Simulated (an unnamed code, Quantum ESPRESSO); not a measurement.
# 1T-NiSe2, layer by layer, part 5 of 9

Aim: screening, gap and ionisation potential of 1T-NiSe2 against the number of layers.

Quantum ESPRESSO 7.5; plane-wave DFT, PBEsol, GBRV ultrasoft pseudopotentials; geometry by the unnamed code with PAW datasets.

So far. Step 7 (Bands along a path, 1 layer: no field): Along this path the valence top lies at Γ and the conduction bottom between Γ and M. Step 10 (Ground state, 2 layers: no field): By band count these two levels touch or overlap: there is no gap, and they are no band edges.

### Step 12. Self-consistent run, 2 layers: field 0.1 V/Å

Contents of n2.f1.in:

```
&control
  prefix = 'n2.f1'
  outdir = './out'
  pseudo_dir = './pseudo'
  calculation = 'scf'
  tprnfor = .true.
  tefield = .true.
  dipfield = .true.
/
&system
  ibrav = 0
  nat = 6
  ntyp = 2
  ecutwfc = 40
  ecutrho = 200
  occupations = 'smearing'
  smearing = 'fd'
  degauss = 0.004
  edir = 3
  emaxpos = 0.97
  eopreg = 0.04
  eamp = 0.00194469
  nbnd = 34
/
&electrons
  conv_thr = 1e-09
  mixing_beta = 0.4
  electron_maxstep = 120
  mixing_mode = 'plain'
  startingpot = 'file'
/
ATOMIC_SPECIES
  Se  78.9710  se_pbesol_v1.uspp.F.UPF
  Ni  58.6934  ni_pbesol_v1.4.uspp.F.UPF
CELL_PARAMETERS angstrom
  3.52668815107426 0.00000000000000 -0.00000000000000
  -1.76334407553713 3.05420153005588 0.00000000000000
  -0.00000000000000 0.00000000000000 24.78296806440000
ATOMIC_POSITIONS crystal
  Se  0.666666666667 0.333333333333 0.353054224979
  Ni  0.000000000000 -0.000000000000 0.403786761684
  Se  0.333333333333 0.666666666667 0.452978795583
  Se  0.666666666667 0.333333333333 0.547021216853
  Ni  -0.000000000000 0.000000000000 0.596213237529
  Se  0.333333333333 0.666666666667 0.646945763372
K_POINTS automatic
  12 12 1 0 0 0
```

Command:

```bash
cp -r out/n2.f0.save out/n2.f1.save
OMP_NUM_THREADS=1 mpirun -n 4 pw.x -nk 4 -in n2.f1.in > n2.f1.out
```

The log of the run:

```text
[banner, memory and clock lines left out]
Program PWSCF v.7.5 starts
[...]
number of electrons       =        60.00
     number of Kohn-Sham states=           34
     kinetic-energy cutoff     =      40.0000  Ry
     charge density cutoff     =     200.0000  Ry
[...]
number of k points=    74  Fermi-Dirac smearing, width (Ry)=  0.0040
[...]
Dense  grid:    85681 G-vectors     FFT dimensions: (  30,  30, 216)
[...]
The initial density is read from file :
[...]
negative rho (up, down):  1.370E-03 0.000E+00
[...]
Starting wfcs are   42 randomized atomic wfcs
[...]
negative rho (up, down):  1.357E-03 0.000E+00
[...]
estimated scf accuracy    <       0.33985626 Ry
[...]
negative rho (up, down):  2.806E-03 0.000E+00
[...]
estimated scf accuracy    <     299.15261714 Ry
[...]
negative rho (up, down):  1.864E-03 0.000E+00
[...]
estimated scf accuracy    <       0.42759592 Ry
[...]
negative rho (up, down):  1.122E-03 0.000E+00
[...]
estimated scf accuracy    <       0.00631668 Ry
[...]
negative rho (up, down):  8.092E-04 0.000E+00
[...]
estimated scf accuracy    <       0.00697463 Ry
[...]
negative rho (up, down):  7.098E-04 0.000E+00
[...]
estimated scf accuracy    <       0.00602111 Ry
[...]
negative rho (up, down):  6.870E-04 0.000E+00
[...]
estimated scf accuracy    <       0.00361106 Ry
[...]
negative rho (up, down):  6.907E-04 0.000E+00
[...]
estimated scf accuracy    <       0.00282931 Ry
[...]
negative rho (up, down):  7.002E-04 0.000E+00
[...]
estimated scf accuracy    <       0.00212036 Ry
[...]
negative rho (up, down):  7.922E-04 0.000E+00
[...]
estimated scf accuracy    <       0.00170865 Ry
[...]
negative rho (up, down):  1.305E-03 0.000E+00
[...]
estimated scf accuracy    <       0.00022105 Ry
[...]
negative rho (up, down):  1.321E-03 0.000E+00
[...]
estimated scf accuracy    <       0.00000255 Ry
[...]
negative rho (up, down):  1.358E-03 0.000E+00
[...]
estimated scf accuracy    <       0.00000024 Ry
[...]
negative rho (up, down):  1.368E-03 0.000E+00
[...]
estimated scf accuracy    <       0.00000013 Ry
[...]
negative rho (up, down):  1.368E-03 0.000E+00
[...]
estimated scf accuracy    <       0.00000004 Ry
[...]
negative rho (up, down):  1.369E-03 0.000E+00
[...]
estimated scf accuracy    <       0.00000005 Ry
[...]
negative rho (up, down):  1.369E-03 0.000E+00
[...]
estimated scf accuracy    <       0.00000002 Ry
[...]
negative rho (up, down):  1.368E-03 0.000E+00
[...]
estimated scf accuracy    <          1.8E-09 Ry
[...]
negative rho (up, down):  1.369E-03 0.000E+00
[...]
Computed dipole along edir(3) :
        Dipole                0.1088 Ry au,          0.2764 Debye
        Dipole field          0.0008 Ry au,
        E field amplitude [Ha a.u.]:  1.9447E-03
        Potential amp.        0.1066 Ry
        Total length         44.9597 bohr
[...]
the Fermi energy is     0.8109 ev
!    total energy              =    -859.50747315 Ry
     estimated scf accuracy    <          6.4E-11 Ry
     smearing contrib. (-TS)   =      -0.00211768 Ry
     internal energy E=F+TS    =    -859.50535547 Ry
[...]
one-electron contribution =   -4421.02316678 Ry
     hartree contribution      =    2217.66408982 Ry
     xc contribution           =    -187.94346434 Ry
     ewald contribution        =    1531.79752633 Ry
     electric field correction =      -0.00034049 Ry
     convergence has been achieved in  19 iterations
     negative rho (up, down):  1.369E-03 0.000E+00
[...]
Total force =     0.020988     Total SCF correction =     0.000021
[...]
```

This step gave:

```
free energy                          : -11694.1949 eV
energy at zero smearing              : -11694.1805 eV
Fermi energy                         : 0.8109 eV
dipole along the normal              : 0.05754 e·Å
valence top, on the run's zero       : 1.557 eV
conduction bottom, on the run's zero : 0.7504 eV
```

By band count these two levels touch or overlap: there is no gap, and they are no band edges.

### Step 13. Potential by pp.x, 2 layers

Contents of n2.f1.pot.in:

```
&inputpp
  prefix = 'n2.f1'
  outdir = './out'
  filplot = 'n2.f1.pot.dat'
  plot_num = 11
/
```

Command:

```bash
OMP_NUM_THREADS=1 mpirun -n 4 pp.x -in n2.f1.pot.in > n2.f1.pot.out
```

This step gave:

```
slope of the potential above                                          : 0.1001 eV/Å
upper vacuum line continued to the top atoms, over the Fermi level    : 5.013 eV
slope of the potential below                                          : 0.09991 eV/Å
lower vacuum line continued to the bottom atoms, over the Fermi level : 5.252 eV
```

The slope in the vacuum is 0.100 eV/Å for an applied 0.10 V/Å, as it should be.

(Part 5 of 9 ends here.)

[Logs are printed without paths, hosts, clocks, repeated set-up lines and the standing remarks that a program may print on its own settings, such as how far it seeks lower states.]

[Hosts, paths, dates, database ids (printed as entryN), source tags and the programs' standing remarks are cut or masked in the printed files.]

[Maps of the electrostatic potential energy from the unnamed code leave out the sawtooth potential of an applied field or a dipole correction, so their vacuum need not be flat; planar profiles and work functions include it.]
